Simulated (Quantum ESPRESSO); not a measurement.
# Band extrema and thermoelectric coefficients of Si, part 4 of 5

Aim: where do the bands of Si have their extrema, how heavy are electrons and holes, and what Seebeck coefficient follows?

Quantum ESPRESSO 7.5; DFT PBEsol, scalar-relativistic, plane waves, GBRV ultrasoft pseudopotentials.

So far, gap on the ground-state mesh (eV): step 2 (a first look on a coarse mesh) 0.594; step 3 (relaxation) 0.476. The relaxed cell has a = 5.432 Å (conventional setting).

## 6. Bands along a path

The levels are followed along a path through the zone.

A path through the symmetry points, for the eye.

The input, bands.in:

```
&CONTROL
  verbosity = 'high'
  calculation = 'bands'
  prefix      = 'x'
  outdir      = './tmp'
  pseudo_dir  = './pseudo'
/
&SYSTEM
  nbnd = 12
  ibrav       = 0
  nat         = 2
  ntyp        = 1
  ecutwfc     = 40.0
  ecutrho     = 240.0
  occupations = 'fixed'
/
&ELECTRONS
  diago_full_acc = .true.
  diago_thr_init = 1.0d-9
  conv_thr         = 1.0d-12
  mixing_beta      = 0.7
  electron_maxstep = 100
/
ATOMIC_SPECIES
 Si     28.0850  Si.upf
CELL_PARAMETERS angstrom
     0.000000000    2.716060276    2.716060276
     2.716060276    0.000000000    2.716060276
     2.716060276    2.716060276    0.000000000
ATOMIC_POSITIONS crystal
 Si     0.000000000   0.000000000   0.000000000
 Si     0.250000000   0.250000000   0.250000000
K_POINTS crystal
 50
   0.000000000  0.000000000  0.000000000 1
   0.062500000  0.000000000  0.062500000 1
   0.125000000  0.000000000  0.125000000 1
   0.187500000  0.000000000  0.187500000 1
   0.250000000  0.000000000  0.250000000 1
   0.312500000  0.000000000  0.312500000 1
   0.375000000  0.000000000  0.375000000 1
   0.437500000  0.000000000  0.437500000 1
      [... 42 more points cut here ...]
```

Started as:

```sh
$ OMP_NUM_THREADS=1 mpirun -n 4 pw.x -nk 4 -in bands.in > bands.out
```

Output:

```text
[banner, memory and clock lines left out]
Program PWSCF v.7.5

     Atomic positions and unit cell read from directory:
     ./tmp/x.save/

     Message from routine setup:
     using ibrav=0 with symmetry is DISCOURAGED, use correct ibrav instead

     G-vector sticks info

     bravais-lattice index     =            0
     lattice parameter (alat)  =       7.2586  a.u.
     unit-cell volume          =     270.4237 (a.u.)^3
     number of atoms/cell      =            2
     number of atomic types    =            1
     number of electrons       =         8.00
     number of Kohn-Sham states=           12
     kinetic-energy cutoff     =      40.0000  Ry
     charge density cutoff     =     240.0000  Ry
     Exchange-correlation= SLA  PW   PSX  PSC
                           (   1   4  10   8   0   0   0)

     celldm(1)=   7.258607  celldm(2)=   0.000000  celldm(3)=   0.000000
     celldm(4)=   0.000000  celldm(5)=   0.000000  celldm(6)=   0.000000

     crystal axes: (cart. coord. in units of alat)
               a(1) = (   0.000000   0.707107   0.707107 )
               a(2) = (   0.707107   0.000000   0.707107 )
               a(3) = (   0.707107   0.707107   0.000000 )

     reciprocal axes: (cart. coord. in units 2 pi/alat)
               b(1) = ( -0.707107  0.707107  0.707107 )
               b(2) = (  0.707107 -0.707107  0.707107 )
               b(3) = (  0.707107  0.707107 -0.707107 )

     PseudoPot. # 1 for Si read from file:
     ./pseudo/Si.upf
     Pseudo is Ultrasoft + core correction, Zval =  4.0
     Using radial grid of  899 points,  6 beta functions with:
                l(1) =   0
                l(2) =   0
                l(3) =   1
                l(4) =   1
                l(5) =   2
                l(6) =   2
     Q(r) pseudized with  8 coefficients,  rinner =    0.900   0.900   0.900
                                                       0.900   0.900

     atomic species   valence    mass     pseudopotential
     Si                4.00    28.08500     Si( 1.00)

     48 Sym. Ops., with inversion, found (24 have fractional translation)

   Cartesian axes

     site n.     atom                  positions (alat units)
         1        Si     tau(   1) = (   0.0000000   0.0000000   0.0000000  )
         2        Si     tau(   2) = (   0.3535534   0.3535534   0.3535534  )

   Crystallographic axes

     site n.     atom                  positions (cryst. coord.)
         1        Si     tau(   1) = (  0.0000000  0.0000000  0.0000000  )
         2        Si     tau(   2) = (  0.2500000  0.2500000  0.2500000  )

     number of k points=    50
                       cart. coord. in units 2pi/alat
        k(    1) = (   0.0000000   0.0000000   0.0000000), wk =   0.0400000
        k(    2) = (   0.0000000   0.0883883   0.0000000), wk =   0.0400000
        k(    3) = (   0.0000000   0.1767767   0.0000000), wk =   0.0400000
        k(    4) = (  -0.0000000   0.2651650   0.0000000), wk =   0.0400000
        k(    5) = (   0.0000000   0.3535534   0.0000000), wk =   0.0400000
        k(    6) = (   0.0000000   0.4419417  -0.0000000), wk =   0.0400000
        [...]

                       cryst. coord.
        k(    1) = (   0.0000000   0.0000000   0.0000000), wk =   0.0400000
        k(    2) = (   0.0625000   0.0000000   0.0625000), wk =   0.0400000
        k(    3) = (   0.1250000   0.0000000   0.1250000), wk =   0.0400000
        k(    4) = (   0.1875000   0.0000000   0.1875000), wk =   0.0400000
        k(    5) = (   0.2500000   0.0000000   0.2500000), wk =   0.0400000
        k(    6) = (   0.3125000   0.0000000   0.3125000), wk =   0.0400000
        [...]

     Dense  grid:    16889 G-vectors     FFT dimensions: (  36,  36,  36)

     Smooth grid:     9305 G-vectors     FFT dimensions: (  32,  32,  32)

     Dynamical RAM for                 wfc:       0.21 MB

     Dynamical RAM for     wfc (w. buffer):       0.21 MB

     Dynamical RAM for           str. fact:       0.26 MB

     Dynamical RAM for           local pot:       0.00 MB

     Dynamical RAM for          nlocal pot:       0.63 MB

     Dynamical RAM for                qrad:       1.24 MB

     Dynamical RAM for          rho,v,vnew:       1.84 MB

     Dynamical RAM for           G-vectors:       1.04 MB

     Dynamical RAM for          h,s,v(r/c):       0.03 MB

     Dynamical RAM for          <psi|beta>:       0.01 MB

     Dynamical RAM for                 psi:       0.42 MB

     Dynamical RAM for                hpsi:       0.42 MB

     Dynamical RAM for                spsi:       0.42 MB

     Dynamical RAM for      wfcinit/wfcrot:       0.43 MB

     Dynamical RAM for           addusdens:      12.30 MB

     The potential is recalculated from file :
     ./tmp/x.save/charge-density

     Starting wfcs are    8 randomized atomic wfcs +    4 random wfcs

     Band Structure Calculation
     Davidson diagonalization with overlap

     Computing kpt #:     1  of    13 on this pool

     Computing kpt #:     2  of    13 on this pool

     Computing kpt #:     3  of    13 on this pool

     Computing kpt #:     4  of    13 on this pool

     Computing kpt #:     5  of    13 on this pool

     Computing kpt #:     6  of    13 on this pool

     Computing kpt #:     7  of    13 on this pool

     Computing kpt #:     8  of    13 on this pool

     Computing kpt #:     9  of    13 on this pool

     Computing kpt #:    10  of    13 on this pool

     Computing kpt #:    11  of    13 on this pool

     Computing kpt #:    12  of    13 on this pool

     Computing kpt #:    13  of    13 on this pool

     ethr =  1.00E-09,  avg # of iterations = 35.9

     End of band structure calculation

          k = 0.0000 0.0000 0.0000 (  1139 PWs)   bands (ev):

    -5.8430   6.1395   6.1395   6.1395   8.6600   8.6600   8.6600   9.4387
    13.8404  13.8404  13.8493  17.2412

          k = 0.0000 0.0884 0.0000 (  1183 PWs)   bands (ev):

    -5.7744   5.7157   5.8722   5.8722   8.4911   9.0109   9.0109   9.8427
    13.3363  13.9159  14.1528  17.3611

          k = 0.0000 0.1768 0.0000 (  1163 PWs)   bands (ev):

    -5.5694   4.7999   5.3224   5.3224   8.0856   9.8088   9.8088  10.4718
    12.5840  14.1423  14.9576  17.7182

          k =-0.0000 0.2652 0.0000 (  1170 PWs)   bands (ev):

    -5.2296   3.7315   4.7458   4.7458   7.6118  10.1163  10.7916  10.7916
    12.9647  14.5193  16.0797  18.2978

     [... levels at further points cut ...]
          k = 0.0000 0.7071 0.0000 (  1162 PWs)   bands (ev):

    -1.6877  -1.6877   3.2676   3.2676   6.7395   6.7395  16.1873  16.1873
    17.0733  17.0733  18.6304  18.6304

     XML data file, pseudopotentials, collected wavefunctions
```

Run time: 3 s. Hardware: 4 MPI ranks of Arm Neoverse V1, shared host; peak memory 0.08 GiB; 12 s of CPU time.

Electronic bands along the path, in eV, zero at the Fermi or highest occupied level of the dense run; v1 is the highest filled band, c1 the lowest empty one:

| point | v3 | v2 | v1 | c1 | c2 | c3 | c4 |
| --- | --- | --- | --- | --- | --- | --- | --- |
| Γ | 0.00 | 0.00 | 0.00 | 2.52 | 2.52 | 2.52 | 3.30 |
| halfway | -3.52 | -1.91 | -1.91 | 1.04 | 3.03 | 5.72 | 5.72 |
| X | -7.83 | -2.87 | -2.87 | 0.60 | 0.60 | 10.05 | 10.05 |
| halfway | -7.68 | -3.57 | -2.76 | 0.73 | 1.76 | 9.00 | 9.38 |
| U | -7.24 | -4.36 | -2.44 | 1.10 | 4.05 | 7.42 | 7.95 |
| jump to K | -7.24 | -4.36 | -2.44 | 1.10 | 4.05 | 7.42 | 7.95 |
| halfway | -4.21 | -2.82 | -0.74 | 2.91 | 3.78 | 4.06 | 5.61 |
| Γ | 0.00 | 0.00 | 0.00 | 2.52 | 2.52 | 2.52 | 3.30 |
| halfway | -3.95 | -0.77 | -0.77 | 1.96 | 3.46 | 3.46 | 6.83 |
| L | -7.01 | -1.20 | -1.20 | 1.46 | 3.28 | 3.28 | 7.52 |
| halfway | -6.81 | -3.49 | -2.18 | 3.00 | 3.05 | 5.86 | 7.04 |
| W | -7.66 | -3.90 | -3.90 | 4.18 | 4.18 | 4.94 | 4.94 |
| halfway | -7.75 | -3.46 | -3.46 | 1.88 | 1.88 | 7.78 | 7.78 |
| X | -7.83 | -2.87 | -2.87 | 0.60 | 0.60 | 10.05 | 10.05 |

The electronic bands as a text plot (rows in eV, shown from -7.8 to 3.3 only):

```
    3.1 |++   ++                +++++ ++ +++     +++++++    +
    2.6 |+                    ++   ++++++++          +
    2.1 | +++   ++      +   ++             ++       +
    1.7 |    +         +   +                 +++++++         +
    1.2 |     ++  +      ++                                   +
    0.7 |       ++ ++++++                                      ++
    0.3 |         +++
   -0.2 |**                      **********
   -0.6 | ***                   *    *  *  **
   -1.1 |                     **   **        *******
   -1.6 |  ***              **           **       ****
   -2.0 |     **           *     ****               * *
   -2.5 |    *  ***     ***                            *
   -3.0 |          *****        ***        *         *  *      **
   -3.4 |     **       *      **                      *  *   **
   -3.9 |               *                   *          *  ***
   -4.4 |                *****  *                       **
   -4.8 |       **                           **
   -5.3 |                     **
   -5.7 |         *
   -6.2 |                   **                 *
   -6.7 |          **      *                    *    ***
   -7.1 |                 *                      ****   **
   -7.6 |            *****                                *******
         Γ           X  U|K            Γ         L        W     X
```

The path shows an indirect gap of 0.47 eV (valence top at Γ, conduction bottom between Γ and X). The least direct gap is 2.52 eV.

## 7. Locating the extrema

An extremum need not lie on a mesh point. Small steps around each candidate give slope and curvature, and a Newton step moves towards the true extremum.

The input, bands.in:

```
&CONTROL
  verbosity = 'high'
  calculation = 'bands'
  prefix      = 'x'
  outdir      = './tmp'
  pseudo_dir  = './pseudo'
/
&SYSTEM
  nbnd = 12
  ibrav       = 0
  nat         = 2
  ntyp        = 1
  ecutwfc     = 40.0
  ecutrho     = 240.0
  occupations = 'fixed'
/
&ELECTRONS
  diago_full_acc = .true.
  diago_thr_init = 1.0d-9
  conv_thr         = 1.0d-12
  mixing_beta      = 0.7
  electron_maxstep = 100
/
ATOMIC_SPECIES
 Si     28.0850  Si.upf
CELL_PARAMETERS angstrom
     0.000000000    2.716060276    2.716060276
     2.716060276    0.000000000    2.716060276
     2.716060276    2.716060276    0.000000000
ATOMIC_POSITIONS crystal
 Si     0.000000000   0.000000000   0.000000000
 Si     0.250000000   0.250000000   0.250000000
K_POINTS crystal
 19
   0.000000000  0.444444444  0.444444444 1
   0.000000000  0.468500706  0.468500706 1
   0.024056261  0.444444444  0.468500706 1
   0.024056261  0.468500706  0.444444444 1
   0.017010345  0.461454790  0.478465135 1
  -0.017010345  0.461454790  0.444444444 1
   0.017010345  0.478465135  0.461454790 1
  -0.017010345  0.444444444  0.461454790 1
   0.034020691  0.461454790  0.461454790 1
   0.000000000  0.427434099  0.461454790 1
   0.000000000  0.420388183  0.420388183 1
  -0.024056261  0.444444444  0.420388183 1
  -0.024056261  0.420388183  0.444444444 1
  -0.017010345  0.427434099  0.410423754 1
   0.017010345  0.427434099  0.444444444 1
  -0.017010345  0.410423754  0.427434099 1
   0.017010345  0.444444444  0.427434099 1
  -0.034020691  0.427434099  0.427434099 1
   0.000000000  0.461454790  0.427434099 1
```

Output:

```text
[banner, memory and clock lines left out]
Program PWSCF v.7.5

     Atomic positions and unit cell read from directory:
     ./tmp/x.save/

     Message from routine setup:
     using ibrav=0 with symmetry is DISCOURAGED, use correct ibrav instead

     G-vector sticks info

     bravais-lattice index     =            0
     lattice parameter (alat)  =       7.2586  a.u.
     unit-cell volume          =     270.4237 (a.u.)^3
     number of atoms/cell      =            2
     number of atomic types    =            1
     number of electrons       =         8.00
     number of Kohn-Sham states=           12
     kinetic-energy cutoff     =      40.0000  Ry
     charge density cutoff     =     240.0000  Ry
     Exchange-correlation= SLA  PW   PSX  PSC
                           (   1   4  10   8   0   0   0)

     celldm(1)=   7.258607  celldm(2)=   0.000000  celldm(3)=   0.000000
     celldm(4)=   0.000000  celldm(5)=   0.000000  celldm(6)=   0.000000

     crystal axes: (cart. coord. in units of alat)
               a(1) = (   0.000000   0.707107   0.707107 )
               a(2) = (   0.707107   0.000000   0.707107 )
               a(3) = (   0.707107   0.707107   0.000000 )

     reciprocal axes: (cart. coord. in units 2 pi/alat)
               b(1) = ( -0.707107  0.707107  0.707107 )
               b(2) = (  0.707107 -0.707107  0.707107 )
               b(3) = (  0.707107  0.707107 -0.707107 )

     PseudoPot. # 1 for Si read from file:
     ./pseudo/Si.upf
     Pseudo is Ultrasoft + core correction, Zval =  4.0
     Using radial grid of  899 points,  6 beta functions with:
                l(1) =   0
                l(2) =   0
                l(3) =   1
                l(4) =   1
                l(5) =   2
                l(6) =   2
     Q(r) pseudized with  8 coefficients,  rinner =    0.900   0.900   0.900
                                                       0.900   0.900

     atomic species   valence    mass     pseudopotential
     Si                4.00    28.08500     Si( 1.00)

     48 Sym. Ops., with inversion, found (24 have fractional translation)

   Cartesian axes

     site n.     atom                  positions (alat units)
         1        Si     tau(   1) = (   0.0000000   0.0000000   0.0000000  )
         2        Si     tau(   2) = (   0.3535534   0.3535534   0.3535534  )

   Crystallographic axes

     site n.     atom                  positions (cryst. coord.)
         1        Si     tau(   1) = (  0.0000000  0.0000000  0.0000000  )
         2        Si     tau(   2) = (  0.2500000  0.2500000  0.2500000  )

     number of k points=    19
                       cart. coord. in units 2pi/alat
        k(    1) = (   0.6285394   0.0000000  -0.0000000), wk =   0.1052632
        k(    2) = (   0.6625601  -0.0000000   0.0000000), wk =   0.1052632
        k(    3) = (   0.6285394   0.0340207  -0.0000000), wk =   0.1052632
        k(    4) = (   0.6285394  -0.0000000   0.0340207), wk =   0.1052632
        k(    5) = (   0.6525956   0.0240563   0.0000000), wk =   0.1052632
        k(    6) = (   0.6525956  -0.0240563   0.0000000), wk =   0.1052632
        [...]

                       cryst. coord.
        k(    1) = (   0.0000000   0.4444444   0.4444444), wk =   0.1052632
        k(    2) = (  -0.0000000   0.4685007   0.4685007), wk =   0.1052632
        k(    3) = (   0.0240563   0.4444444   0.4685007), wk =   0.1052632
        k(    4) = (   0.0240563   0.4685007   0.4444444), wk =   0.1052632
        k(    5) = (   0.0170103   0.4614548   0.4784651), wk =   0.1052632
        k(    6) = (  -0.0170103   0.4614548   0.4444444), wk =   0.1052632
        [...]

     Dense  grid:    16889 G-vectors     FFT dimensions: (  36,  36,  36)

     Smooth grid:     9305 G-vectors     FFT dimensions: (  32,  32,  32)

     Dynamical RAM for                 wfc:       0.21 MB

     Dynamical RAM for     wfc (w. buffer):       0.21 MB

     Dynamical RAM for           str. fact:       0.26 MB

     Dynamical RAM for           local pot:       0.00 MB

     Dynamical RAM for          nlocal pot:       0.63 MB

     Dynamical RAM for                qrad:       1.24 MB

     Dynamical RAM for          rho,v,vnew:       1.84 MB

     Dynamical RAM for           G-vectors:       1.04 MB

     Dynamical RAM for          h,s,v(r/c):       0.03 MB

     Dynamical RAM for          <psi|beta>:       0.01 MB

     Dynamical RAM for                 psi:       0.42 MB

     Dynamical RAM for                hpsi:       0.42 MB

     Dynamical RAM for                spsi:       0.42 MB

     Dynamical RAM for      wfcinit/wfcrot:       0.43 MB

     Dynamical RAM for           addusdens:      12.30 MB

     The potential is recalculated from file :
     ./tmp/x.save/charge-density

     Starting wfcs are    8 randomized atomic wfcs +    4 random wfcs

     Band Structure Calculation
     Davidson diagonalization with overlap

     Computing kpt #:     1  of     5 on this pool

     Computing kpt #:     2  of     5 on this pool

     Computing kpt #:     3  of     5 on this pool

     Computing kpt #:     4  of     5 on this pool

     Computing kpt #:     5  of     5 on this pool

     ethr =  1.00E-09,  avg # of iterations = 36.3

     End of band structure calculation

          k = 0.6285 0.0000-0.0000 (  1154 PWs)   bands (ev):

    -2.5156  -0.7956   3.3165   3.3165   6.6155   7.0105  15.4348  15.4348
    17.6334  17.8411  17.8411  18.1442

          k = 0.6626-0.0000 0.0000 (  1162 PWs)   bands (ev):

    -2.1658  -1.1890   3.2833   3.2833   6.6518   6.8745  15.8579  15.8579
    17.4084  17.4084  18.0513  18.5709

          k = 0.6285 0.0340-0.0000 (  1154 PWs)   bands (ev):

    -2.5097  -0.7958   3.2790   3.2920   6.6762   7.0637  15.2577  15.4338
    17.6056  17.7103  17.7900  18.3021

          k = 0.6285-0.0000 0.0340 (  1154 PWs)   bands (ev):

    -2.5097  -0.7958   3.2790   3.2920   6.6762   7.0637  15.2577  15.4338
    17.6056  17.7103  17.7900  18.3021

     [... levels at further points cut ...]
          k = 0.6285-0.0241 0.0241 (  1154 PWs)   bands (ev):

    -2.5098  -0.7958   3.2476   3.3246   6.6701   7.0688  15.3343  15.3516
    17.6751  17.6958  17.7547  18.2732

     XML data file, pseudopotentials, collected wavefunctions
```

Wall time 1.6 s (4 MPI ranks); peak memory 0.08 GiB; 6 s of CPU time.

## 8. Locating the extrema

The input, bands.in:

```
&CONTROL
  verbosity = 'high'
  calculation = 'bands'
  prefix      = 'x'
  outdir      = './tmp'
  pseudo_dir  = './pseudo'
/
&SYSTEM
  nbnd = 12
  ibrav       = 0
  nat         = 2
  ntyp        = 1
  ecutwfc     = 40.0
  ecutrho     = 240.0
  occupations = 'fixed'
/
&ELECTRONS
  diago_full_acc = .true.
  diago_thr_init = 1.0d-9
  conv_thr         = 1.0d-12
  mixing_beta      = 0.7
  electron_maxstep = 100
/
ATOMIC_SPECIES
 Si     28.0850  Si.upf
CELL_PARAMETERS angstrom
     0.000000000    2.716060276    2.716060276
     2.716060276    0.000000000    2.716060276
     2.716060276    2.716060276    0.000000000
ATOMIC_POSITIONS crystal
 Si     0.000000000   0.000000000   0.000000000
 Si     0.250000000   0.250000000   0.250000000
K_POINTS crystal
 19
   0.000000000  0.425271625  0.425271625 1
   0.000000000  0.433290379  0.433290379 1
   0.008018754  0.425271625  0.433290379 1
   0.008018754  0.433290379  0.425271625 1
   0.005670115  0.430941740  0.436611855 1
  -0.005670115  0.430941740  0.425271625 1
   0.005670115  0.436611855  0.430941740 1
  -0.005670115  0.425271625  0.430941740 1
   0.011340230  0.430941740  0.430941740 1
   0.000000000  0.419601510  0.430941740 1
   0.000000000  0.417252871  0.417252871 1
  -0.008018754  0.425271625  0.417252871 1
  -0.008018754  0.417252871  0.425271625 1
  -0.005670115  0.419601510  0.413931395 1
   0.005670115  0.419601510  0.425271625 1
  -0.005670115  0.413931395  0.419601510 1
   0.005670115  0.425271625  0.419601510 1
  -0.011340230  0.419601510  0.419601510 1
   0.000000000  0.430941740  0.419601510 1
```

Output:

```text
[banner, memory and clock lines left out]
Program PWSCF v.7.5

     Atomic positions and unit cell read from directory:
     ./tmp/x.save/

     Message from routine setup:
     using ibrav=0 with symmetry is DISCOURAGED, use correct ibrav instead

     G-vector sticks info

     bravais-lattice index     =            0
     lattice parameter (alat)  =       7.2586  a.u.
     unit-cell volume          =     270.4237 (a.u.)^3
     number of atoms/cell      =            2
     number of atomic types    =            1
     number of electrons       =         8.00
[...]
17.4468  17.9369  18.0515  18.0515

          k = 0.6014 0.0113-0.0000 (  1152 PWs)   bands (ev):

    -2.7834  -0.4755   3.3516   3.3535   6.6120   7.1456  15.0584  15.0789
    17.3256  17.7900  18.1726  18.2091

          k = 0.6014-0.0000 0.0113 (  1152 PWs)   bands (ev):

    -2.7834  -0.4755   3.3516   3.3535   6.6120   7.1456  15.0584  15.0789
    17.3256  17.7900  18.1726  18.2091

     [... levels at further points cut ...]
          k = 0.6014-0.0080 0.0080 (  1152 PWs)   bands (ev):

    -2.7834  -0.4755   3.3483   3.3569   6.6120   7.1456  15.0680  15.0692
    17.3259  17.7896  18.1893  18.1924

     XML data file, pseudopotentials, collected wavefunctions
```

Run time: 1.6 s. Hardware: 4 MPI ranks; peak memory 0.08 GiB; 5.9 s of CPU time.

(Part 4 of 5 ends here.)

[Launcher and loader lines and one remark on files are left out of these logs.]

[Logs are printed without paths, hosts, clocks, repeated set-up lines and the standing remarks that a program may print on its own settings, such as how far it seeks lower states.]

[Hosts, paths, dates, database ids (printed as entryN), source tags and the programs' standing remarks are cut or masked in the printed files.]
